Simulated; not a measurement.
# Offsets and T(E) for CdS/MgS, part 4 of 4

Wanted: offsets, T(E) and decay with thickness for CdS/MgS. The lead is CdS zinc blende(111) and the layer set into it MgS zinc blende(111), on a common net of side 4.2 Å (+0.0 % and +4.2 % against typed lattice constants near PBE's). Layer spacings come from each crystal relaxed along the normal on that net, and the joins take bond lengths estimated from both crystals. The first steps treat the bulk crystals alone. PBEsol has lattice constants of its own, so the true strain differs.

PBEsol DFT, plane waves, PAW files (the session's first sound run).

So far. Step 9 (Transmission through the layer, stack CdS 10 / MgS 8 …): At the listed wavevectors the lead's channels close after -0.56 eV and open again at +0.40 eV (grid energies). At +0.60 eV, 0.2 eV over the upper of these grid energies, the mean transmission is 0.025, and at -0.76 eV it is 0.068. In the worse lead the potential repeats within 54 meV, which the program flags as too much for a lead, so a field runs through the lead, as a polar stacking gives, or the lead is short.

### Step 13. Relaxation

This step: PBEsol DFT, plane waves, PAW files.

The stack is relaxed at a fixed cell, since the spacings at the joins were only estimated. The total length stays as laid. The atoms in the middle of the lead are held.

Contents of input.yaml:

```yaml
crystal:
  lattice:
    - [4.2, 0.0, 0.0]
    - [-2.1, 3.6373066959, 0.0]
    - [0.0, 0.0, 29.0298090186]
  atoms:
    - { symbol: S, position: [0.0, 0.0, 0.0] }
    - { symbol: Cd, position: [0.3333333333, 0.6666666667, 0.0265956396] }
    - { symbol: S, position: [0.3333333333, 0.6666666667, 0.1137849851] }
    - { symbol: Cd, position: [0.6666666667, 0.3333333333, 0.1403806247] }
    - { symbol: S, position: [0.6666666667, 0.3333333333, 0.2275699701] }
    - { symbol: Cd, position: [0.0, 0.0, 0.2541656098] }
    - { symbol: S, position: [0.0, 0.0, 0.3413549552] }
    - { symbol: Cd, position: [0.3333333333, 0.6666666667, 0.3679505949] }
    - { symbol: S, position: [0.3333333333, 0.6666666667, 0.4551399403] }
    - { symbol: Cd, position: [0.6666666667, 0.3333333333, 0.4817355799] }
    - { symbol: S, position: [0.6666666667, 0.3333333333, 0.5681498351] }
    - { symbol: Mg, position: [0.0, 0.0, 0.5913128593] }
    - { symbol: S, position: [0.0, 0.0, 0.6759186038] }
    - { symbol: Mg, position: [0.3333333333, 0.6666666667, 0.699081628] }
    - { symbol: S, position: [0.3333333333, 0.6666666667, 0.7836873724] }
    - { symbol: Mg, position: [0.6666666667, 0.3333333333, 0.8068503967] }
    - { symbol: S, position: [0.6666666667, 0.3333333333, 0.8914561411] }
    - { symbol: Mg, position: [0.0, 0.0, 0.9146191653] }
kpoints:
  mp_grid: { grid: [8, 8, 1] }
scf:
  occupations: { method: fixed }
  max_iter: 120
hamiltonian:
  xc: pbesol
relax:
  f_tol: 0.03
  max_steps: 40
  constraints: [{ sites: [2, 3, 4, 5, 6, 7] }]
output:
  forces: true
```

Started as:

```console
$ dft run input.yaml --threads 4 --pin off --max-ram 10240MiB --backend cpu --events-out ev --progress --plain --runs-dir out
```

Numbers of over 12 decimals in the logs are rounded to 6 here.

The program printed:

```text
[...]
Crystal: 18 atoms, lattice volume = 443.479 Å³
Basis set: ecut = 420 eV, 8503 PW (Γ), exchange–correlation on 60×60×400 points (8 copies of the dense FFT grid, shifted against one another)
Bands: 117, of which v1, the nominal top of the filled ones, is band 97 counted from 1 (96 counted from 0)
Symmetry: 6 space group operations
[...]
k-points: 10 of 64 (time reversal used)
[...]
SCF iter   1: F=—  HF=-56549.876848 eV  |F-HF|=—  |Δ(HF+E_count)|=         —  Δρ=4.65e-3  dr2=2.03e-1  ethr=1.77e-3  ⟨swp⟩=4.9  Hψ=3425  notcnv=0  defer=171
[...]
SCF iter   6: F=-56549.825618 eV  HF=-56549.825617 eV  |F-HF|=5.20e-7  |Δ(HF+E_count)|=   2.13e-5  Δρ=2.28e-5  dr2=2.56e-6  ethr=1.08e-8  ⟨swp⟩=2.0  Hψ=3771  notcnv=0
SCF 1 converged in 6 iterations: F = -56549.825618 eV  dr2 = 2.56e-6
[...]
relax step   1: F+E_penalty+E_count = -56549.82561774 eV  Δ(F+E_penalty+E_count) = +0.000e0 eV  max|allowed force component| = 2.084e-1 eV/Å  Δτ_max = 0.0000 Å  (6 SCF iters, dr2 threshold 2.25e-5 eV, accepted)
[...]
SCF iter   5: F=-56549.830911 eV  HF=-56549.830911 eV  |F-HF|=7.96e-8  |Δ(HF+E_count)|=   6.96e-7  Δρ=1.29e-5  dr2=7.47e-7  ethr=1.40e-9  ⟨swp⟩=4.0  Hψ=3690  notcnv=0
SCF 2 converged in 5 iterations: F = -56549.830911 eV  dr2 = 7.47e-7
relax step   2: F+E_penalty+E_count = -56549.83091116 eV  Δ(F+E_penalty+E_count) = -5.293e-3 eV  max|allowed force component| = 3.941e-2 eV/Å  Δτ_max = 0.0380 Å  (5 SCF iters, dr2 threshold 2.71e-6 eV, accepted)
SCF iter   1: F=—  HF=-56549.831864 eV  |F-HF|=—  |Δ(HF+E_count)|=         —  Δρ=2.88e-4  dr2=2.55e-4  ethr=1.19e-6  ⟨swp⟩=4.9  Hψ=2407  notcnv=0  defer=180
[...]
SCF iter   5: F=-56549.831104 eV  HF=-56549.831104 eV  |F-HF|=1.90e-8  |Δ(HF+E_count)|=   7.65e-8  Δρ=3.53e-6  dr2=5.38e-8  ethr=5.15e-11  ⟨swp⟩=4.0  Hψ=3870  notcnv=0
SCF 3 converged in 5 iterations: F = -56549.831104 eV  dr2 = 5.38e-8
relax step   3: F+E_penalty+E_count = -56549.83110380 eV  Δ(F+E_penalty+E_count) = -1.926e-4 eV  max|allowed force component| = 3.479e-3 eV/Å  Δτ_max = 0.0073 Å  (5 SCF iters, accepted)
SCF converged after 5 iterations
Free energy (F): -56549.831104 eV
[...]
Internal energy: -56549.831104 eV  (E = F + TS)
E sigma→0 (E₀):  -56549.831104 eV
Fermi energy:    5.156588 eV
[...]
--- Forces (eV/Å), atoms counted from 1 ---
  atom   1  S      0.00000000     0.00000000    -0.00160849
  atom   2  Cd     0.00000000     0.00000000     0.00274184
  atom   3  S      0.00000000     0.00000000     0.01299170
  atom   4  Cd    -0.00000000     0.00000000    -0.03477601
  atom   5  S      0.00000000     0.00000000     0.03151743
  atom   6  Cd    -0.00000000     0.00000000    -0.03188879
  atom   7  S      0.00000000     0.00000000     0.03533667
  atom   8  Cd     0.00000000     0.00000000    -0.01611956
  atom   9  S      0.00000000     0.00000000    -0.00186062
  atom  10  Cd     0.00000000     0.00000000     0.00347918
  atom  11  S     -0.00000000     0.00000000    -0.00300101
  atom  12  Mg     0.00000000     0.00000000     0.00231723
  atom  13  S      0.00000000     0.00000000    -0.00072436
  atom  14  Mg     0.00000000     0.00000000     0.00109327
  atom  15  S      0.00000000     0.00000000    -0.00157683
  atom  16  Mg    -0.00000000     0.00000000     0.00234594
  atom  17  S      0.00000000     0.00000000    -0.00210778
  atom  18  Mg     0.00000000     0.00000000     0.00180293
  max |Σ_I F_I| component: 3.73e-5 eV/Å
--- Relaxed structure (3 steps of the walk, 3 accepted, 0 SCFs on fresh bases) ---
  F+E_penalty+E_count = -56549.83110380 eV   max|allowed force component| = 3.479e-3 eV/Å
  atoms:
    - { symbol: S, position: [0.0, 0.0, 3.573366442019699e-5] }
    - { symbol: Cd, position: [0.333333, 0.666667, 0.026528] }
    - { symbol: S, position: [0.333333, 0.666667, 0.113785] }
    - { symbol: Cd, position: [0.666667, 0.333333, 0.1403806247] }
    - { symbol: S, position: [0.666667, 0.333333, 0.227570] }
    - { symbol: Cd, position: [0.0, 0.0, 0.2541656098] }
    - { symbol: S, position: [0.0, 0.0, 0.3413549552] }
    - { symbol: Cd, position: [0.333333, 0.666667, 0.3679505949] }
    - { symbol: S, position: [0.333333, 0.666667, 0.455257] }
    - { symbol: Cd, position: [0.666667, 0.333333, 0.482054] }
    - { symbol: S, position: [0.666667, 0.333333, 0.569465] }
    - { symbol: Mg, position: [0, 0, 0.592162] }
    - { symbol: S, position: [0, 0.0, 0.676680] }
    - { symbol: Mg, position: [0.333333, 0.666667, 0.700137] }
    - { symbol: S, position: [0.333333, 0.666667, 0.784601] }
    - { symbol: Mg, position: [0.666667, 0.333333, 0.808072] }
    - { symbol: S, position: [0.666667, 0.333333, 0.892537] }
    - { symbol: Mg, position: [0, 0, 0.915662] }
```

Wall time 22 s (4 threads of Arm Neoverse V2, shared host); peak memory 1.3 GiB; 87 s of CPU time.

The steps of the relaxation:

```tsv
step	energy less that of the first step (eV)	largest force component (eV/Å)
1	0.0000	0.2084
2	-0.0053	0.0394
3	-0.0055	0.0035
```

Forces are held to the 6 operations that the run works with; a distortion that breaks them can't arise in this run.

The atoms that moved most (Å):

```tsv
atom	dx	dy	dz	length
S11	0.000	0.000	0.038	0.038
Mg16	0.000	0.000	0.035	0.035
S17	0.000	0.000	0.031	0.031
Mg14	0.000	0.000	0.031	0.031
Mg18	0.000	0.000	0.030	0.030
S15	0.000	0.000	0.027	0.027
Mg12	0.000	0.000	0.025	0.025
S13	0.000	0.000	0.022	0.022
```

Numbers from this step:

```
free energy  : -56549.8311 eV
Fermi energy : 5.157 eV
```

The largest force component on a free atom ends at 0.0035 eV/Å.

### Step 14. T(E) with relaxed joins, stack CdS 10 / MgS 8, barrier thickness 12.54 Å

This step: PBEsol DFT, plane waves, PAW files; ballistic transmission by layer matching, the first crystal as both leads.

T(E) again on the relaxed positions.

Contents of input.yaml:

```yaml
crystal:
  lattice:
    - [4.2, 0.0, 0.0]
    - [-2.1, 3.6373066959, 0.0]
    - [0.0, 0.0, 29.0298090186]
  atoms:
    - { symbol: S, position: [0.0, 0.0, 3.57337e-05] }
    - { symbol: Cd, position: [0.3333333333, 0.6666666667, 0.0265279643] }
    - { symbol: S, position: [0.3333333333, 0.6666666667, 0.1137849851] }
    - { symbol: Cd, position: [0.6666666667, 0.3333333333, 0.1403806247] }
    - { symbol: S, position: [0.6666666667, 0.3333333333, 0.2275699701] }
    - { symbol: Cd, position: [0.0, 0.0, 0.2541656098] }
    - { symbol: S, position: [0.0, 0.0, 0.3413549552] }
    - { symbol: Cd, position: [0.3333333333, 0.6666666667, 0.3679505949] }
    - { symbol: S, position: [0.3333333333, 0.6666666667, 0.455257433] }
    - { symbol: Cd, position: [0.6666666667, 0.3333333333, 0.4820540222] }
    - { symbol: S, position: [0.6666666667, 0.3333333333, 0.5694650813] }
    - { symbol: Mg, position: [0.0, 0.0, 0.5921619955] }
    - { symbol: S, position: [0.0, 0.0, 0.6766799369] }
    - { symbol: Mg, position: [0.3333333333, 0.6666666667, 0.7001367118] }
    - { symbol: S, position: [0.3333333333, 0.6666666667, 0.7846005238] }
    - { symbol: Mg, position: [0.6666666667, 0.3333333333, 0.8080720492] }
    - { symbol: S, position: [0.6666666667, 0.3333333333, 0.8925371668] }
    - { symbol: Mg, position: [0.0, 0.0, 0.9156618877] }
kpoints:
  mp_grid: { grid: [8, 8, 1] }
scf:
  occupations: { method: fermi_dirac, width: 0.02585 }
  max_iter: 120
hamiltonian:
  xc: pbesol
output:
  eigenvalues: true
  dos: null
  transmission:
    leads: [[4, 6]]
    kpoints: [[0.0, 0.0]]
    e_range: [-1.94, 2.46]
    de: 0.06
  write_potential: true
  write_density: true
  volumetric_format: npy
checkpoint:
  write: relaxed.run
  compress: false
  write_wavefunctions: false
```

The program printed:

```text
[...]
Crystal: 18 atoms, lattice volume = 443.479 Å³
Basis set: ecut = 420 eV, 8503 PW (Γ)
Bands: 117, of which v1, the nominal top of the filled ones, is band 97 counted from 1 (96 counted from 0)
Symmetry: 6 space group operations
[...]
k-points: 10 of 64 (time reversal used)
[...]
SCF iter   1: F=—  HF=-56549.884279 eV  |F-HF|=—  |Δ(HF+E_count)|=         —  Δρ=4.67e-3  dr2=2.12e-1  ethr=1.77e-3  ⟨swp⟩=6.3  Hψ=4292  notcnv=0  defer=36
[...]
SCF iter   8: F=-56549.831233 eV  HF=-56549.831233 eV  |F-HF|=8.23e-9  |Δ(HF+E_count)|=   2.43e-7  Δρ=1.50e-6  dr2=1.48e-8  ethr=5.15e-11  ⟨swp⟩=11.1  Hψ=4237  notcnv=0
SCF 1 converged in 8 iterations: F = -56549.831233 eV  dr2 = 1.48e-8
[...]
transmission: 5 of 37 steps passed
transmission: 9 of 37 steps passed
[...]
transmission: 37 of 37 steps passed
SCF converged after 8 iterations
Free energy (F): -56549.831233 eV
[...]
Internal energy: -56549.831233 eV  (E = F + TS)
E sigma→0 (E₀):  -56549.831233 eV
Fermi energy:    5.826406 eV
[...]
--- Band table (eV; the first three rows and the last of 10) ---
  k-point 0: bands = [... 93 lower, 4.9890, 5.1289, 5.1566, 5.1566, 6.4717, 7.1244, 7.4681, 7.8304, ... 16 higher]
  k-point 1: bands = [... 93 lower, 4.7698, 4.8649, 5.0432, 5.0631, 7.1883, 7.6432, 8.0012, 8.3797, ... 16 higher]
  k-point 2: bands = [... 93 lower, 4.5760, 4.5770, 4.7697, 4.8264, 8.0243, 8.3834, 8.7692, 9.0123, ... 16 higher]
  k-point 9: bands = [... 93 lower, 4.0415, 4.0815, 4.1279, 4.1678, 9.2993, 9.5370, 9.6557, 9.7162, ... 16 higher]
--- Transmission ---
  basis      : 127 plane waves across, 37 finite elements along
  points     : 1, as listed
[...]
channels       : 0.000000e0 a spin
[...]
slowest decay  : 0.0774 /Å at (0.0000, 0.0000)
  junction   : crystal 0 to crystal 0, 9.03 to 34.76 Å
    transmission   : 0.000000e0 a spin
[...]
```

It took 18 s on 4 threads; peak memory 1.4 GiB.

This step gave:

| Property | Result |
| --- | --- |
| free energy | -56549.8312 eV |
| Fermi energy | 5.826 eV |
| potential step in the lower lead | 51 meV |

One spin. Transmission, mean over the listed wavevectors against energy, zero at the Fermi level:

energy (eV), transmission, mean over the listed wavevectors and a bar:
```
    -1.94      0.917 ############################
    -1.82      0.995 ##############################
    -1.76      0.995 ##############################
    -1.52      0.673 ####################
    -1.34      0.394 ############
    -1.10      0.196 ######
    -0.92      0.124 ####
    -0.68      0.065 ##
    -0.50      0.000 
    -0.26      0.000 
    -0.08      0.000 
    -0.02      0.000 
     0.16      0.000 
     0.34      0.000 
     0.58      0.020 #
     0.76      0.034 #
     1.00      0.056 ##
     1.18      0.083 ###
     1.42      0.145 ####
     1.60      0.220 #######
     1.84      0.340 ##########
     1.90      0.349 ###########
     2.02      0.142 ####
     2.26      0.000 
     2.44      0.000
```

At the listed wavevectors the lead's channels close after -0.56 eV and open again at +0.40 eV (grid energies). At +0.60 eV, 0.2 eV over the upper of these grid energies, the mean transmission is 0.022, and at -0.76 eV it is 0.083. In the worse lead the potential repeats within 51 meV, which the program flags as too much for a lead, so a field runs through the lead, as a polar stacking gives, or the lead is short.

### Step 15. Band offsets on the relaxed joins

This step: Band offsets by the line-up of averaged potentials, PBEsol DFT, plane waves, PAW files.

The spacings at the joins set the interface dipole, so the alignment is repeated on the relaxed stack.

Contents of align.yaml:

```yaml
offset:
  left: { bulk: { run: CdS.run }, window: [4.672, 10.17], period: 3.3032 }
  right: { bulk: { run: MgS.run }, window: [19.89, 24.069], period: 3.1285 }
  interface: { run: relaxed.run, axis: 3 }
```

Started as:

```console
$ dft align-bands align.yaml -- --threads 4 --pin off
```

The program printed:

```text
valence offset -0.584 eV, conduction offset +1.195 eV (right less left)
[...]
line-up -0.3361 eV
[...]
```

Run time: 0.07 s. Hardware: 4 threads.

This step gave:

```yaml
valence_band_offset: -0.5841 eV
conduction_band_offset: 1.195 eV
line_up_of_the_mean_potentials: -0.3361 eV
climb_of_the_potential_across_the_left_window: -0.07877 eV
climb_of_the_potential_across_the_right_window: 0.07017 eV
```

The valence offset is -0.58 eV. The program warns that the averaged potential varies by up to 0.079 eV inside a window, over its limit of 0.03 eV, so these middles are not quite bulk-like. The climbs have opposite signs, a built-in field, so the offset depends on where the windows lie. By hand: the valence edge lies +1.152 eV from the mean potential in the first crystal and +0.904 eV in the second, and the means differ by -0.336 eV across the join, so the offset is (+0.904) − (+1.152) + (-0.336) = -0.584 eV.

### Step 16. A check of the settings: output.transmission.temperature = 77.0

This step: PBEsol DFT, plane waves, PAW files; ballistic transmission by layer matching, the first crystal as both leads; changed: output.transmission.temperature = 77.0.

System of this step: CdS (10) / MgS (2). The cell holds 12 atoms: 6 S, 5 Cd and 1 Mg. Its edges and angles: a = 4.200 Å, b = 4.200 Å, c = 19.644 Å, α = 90.0°, β = 90.0°, γ = 120.0°. Regions: 0: CdS, 10 atoms (5 S and 5 Cd); 1: MgS, 2 atoms (1 S and 1 Mg). The structure's axis is c.

This run repeats an earlier one, its twin (the barrier run, CdS 10 / MgS 2), with one setting changed (output.transmission.temperature; files written aside). It is meant to test how the leads' temperature enters. Where the input is shown as a difference, that is against the step before, not the twin.

Contents of input.yaml:

```yaml
crystal:
  lattice:
    - [4.2, 0.0, 0.0]
    - [-2.1, 3.6373066959, 0.0]
    - [0.0, 0.0, 19.6442887014]
  atoms:
    - { symbol: S, position: [0.0, 0.0, 0.0] }
    - { symbol: Cd, position: [0.3333333333, 0.6666666667, 0.0393023311] }
    - { symbol: S, position: [0.3333333333, 0.6666666667, 0.1681484342] }
    - { symbol: Cd, position: [0.6666666667, 0.3333333333, 0.2074507653] }
    - { symbol: S, position: [0.6666666667, 0.3333333333, 0.3362968684] }
    - { symbol: Cd, position: [0.0, 0.0, 0.3755991995] }
    - { symbol: S, position: [0.0, 0.0, 0.5044453026] }
    - { symbol: Cd, position: [0.3333333333, 0.6666666667, 0.5437476337] }
    - { symbol: S, position: [0.3333333333, 0.6666666667, 0.6725937367] }
    - { symbol: Cd, position: [0.6666666667, 0.3333333333, 0.7118960679] }
    - { symbol: S, position: [0.6666666667, 0.3333333333, 0.8395967631] }
    - { symbol: Mg, position: [0.0, 0.0, 0.8738264662] }
kpoints:
  mp_grid: { grid: [8, 8, 1] }
scf:
  occupations: { method: fermi_dirac, width: 0.02585 }
  max_iter: 120
hamiltonian:
  xc: pbesol
output:
  eigenvalues: true
  transmission:
    leads: [[4, 6]]
    kpoints: [[0.0, 0.0]]
    e_range: [-1.94, 2.46]
    de: 0.06
    temperature: 77.0
  write_potential: true
  write_density: true
  volumetric_format: npy
```

Started as:

```console
$ dft run input.yaml --threads 4 --pin off --max-ram 10240MiB --backend cpu --events-out ev --progress --plain --runs-dir out
```

The program printed:

```text
[...]
Crystal: 12 atoms, lattice volume = 300.100 Å³
Basis set: ecut = 420 eV, 5771 PW (Γ)
Bands: 88, of which v1, the nominal top of the filled ones, is band 73 counted from 1 (72 counted from 0)
Symmetry: 6 space group operations
[...]
k-points: 10 of 64 (time reversal used)
[...]
SCF iter   1: F=—  HF=-48150.783425 eV  |F-HF|=—  |Δ(HF+E_count)|=         —  Δρ=5.08e-3  dr2=1.23e-1  ethr=1.77e-3  ⟨swp⟩=7.2  Hψ=3337  notcnv=0  defer=11
[...]
SCF iter   7: F=-48150.749561 eV  HF=-48150.749561 eV  |F-HF|=6.70e-8  |Δ(HF+E_count)|=   7.71e-7  Δρ=4.67e-6  dr2=9.22e-8  ethr=6.85e-11  ⟨swp⟩=9.1  Hψ=3474  notcnv=0
SCF 1 converged in 7 iterations: F = -48150.749561 eV  dr2 = 9.22e-8
[...]
transmission: 5 of 27 steps passed
transmission: 13 of 27 steps passed
transmission: 21 of 27 steps passed
transmission: 27 of 27 steps passed
SCF converged after 7 iterations
Free energy (F): -48150.749561 eV
[...]
Internal energy: -48150.749561 eV  (E = F + TS)
E sigma→0 (E₀):  -48150.749561 eV
Fermi energy:    6.627770 eV
[...]
--- Band table (eV; the first three rows and the last of 10) ---
  k-point 0: bands = [... 69 lower, 5.8239, 5.9973, 5.9973, 6.0734, 7.1771, 8.2221, 8.3384, 8.7347, ... 11 higher]
  k-point 1: bands = [... 69 lower, 5.5731, 5.7388, 5.8724, 5.9680, 7.9761, 8.6785, 8.8446, 9.3029, ... 11 higher]
  k-point 2: bands = [... 69 lower, 5.3340, 5.4264, 5.6109, 5.6539, 8.9343, 9.1942, 9.6019, 9.8813, ... 11 higher]
  k-point 9: bands = [... 69 lower, 4.6765, 4.9223, 4.9727, 4.9943, 10.2718, 10.4568, 10.5541, 10.7190, ... 11 higher]
--- Transmission ---
  basis      : 127 plane waves across, 27 finite elements along
  points     : 1, as listed
[...]
channels       : 0.000000e0 a spin
[...]
slowest decay  : 0.0780 /Å at (0.0000, 0.0000)
  junction   : crystal 0 to crystal 0, 9.03 to 25.37 Å
    transmission   : 0.000000e0 a spin
[...]
```

The job ended after 9.6 s (4 threads; peak memory 0.85 GiB; 36 s of CPU time).

This step gave:

| Property | Result |
| --- | --- |
| free energy | -48150.7496 eV |
| Fermi energy | 6.628 eV |
| potential step in the lower lead | 17.3 meV |

One spin. Table of transmission, mean over the listed wavevectors by energy, zero at the Fermi level:

```tsv
energy (eV)	transmission, mean over the listed wavevectors
-1.820	0.723
-1.580	0.734
-1.400	0.743
-1.220	0.920
-1.040	0.995
-0.980	0.990
-0.800	0.913
-0.620	0.752
-0.380	0
-0.200	0
-0.020	0
0.220	0
0.400	0
0.580	0.630
0.820	0.769
1.000	0.812
1.180	0.841
1.420	0.869
1.600	0.885
1.780	0.899
2.020	0.917
2.200	0
2.380	0
```

The temperature enters the conductance and not T(E) itself. No conductance was computed here for it to change.

### Step 17. Outcome

```
valence-band offset (barrier less lead)    : -0.672 eV
conduction-band offset (barrier less lead) : 1.11 eV
valence-band offset, relaxed joins         : -0.584 eV
conduction-band offset, relaxed joins      : 1.20 eV
```

On joins as laid the valence offset is -0.67 eV and the conduction offset +1.11 eV. The second crystal's gap straddles the lead's (type I), so it is a barrier for electrons and for holes. The averaged potential climbs by up to 0.11 eV across a window, a built-in field, so the offset depends on where it is read. The offsets join the lowest edges, whatever their valley, so carriers of one wavevector can meet a higher barrier. On relaxed joins the offsets are -0.58 and +1.20 eV, of the same type. A semilocal functional narrows gaps, and that error enters the offsets. The transmission is the mean over the listed wavevectors alone, without spin-orbit coupling.

[Logs are printed without paths, hosts, clocks, repeated set-up lines and the standing remarks that a program may print on its own settings, such as how far it seeks lower states.]

[Hosts, paths, dates, database ids (printed as entryN), source tags and the programs' standing remarks are cut or masked in the printed files.]
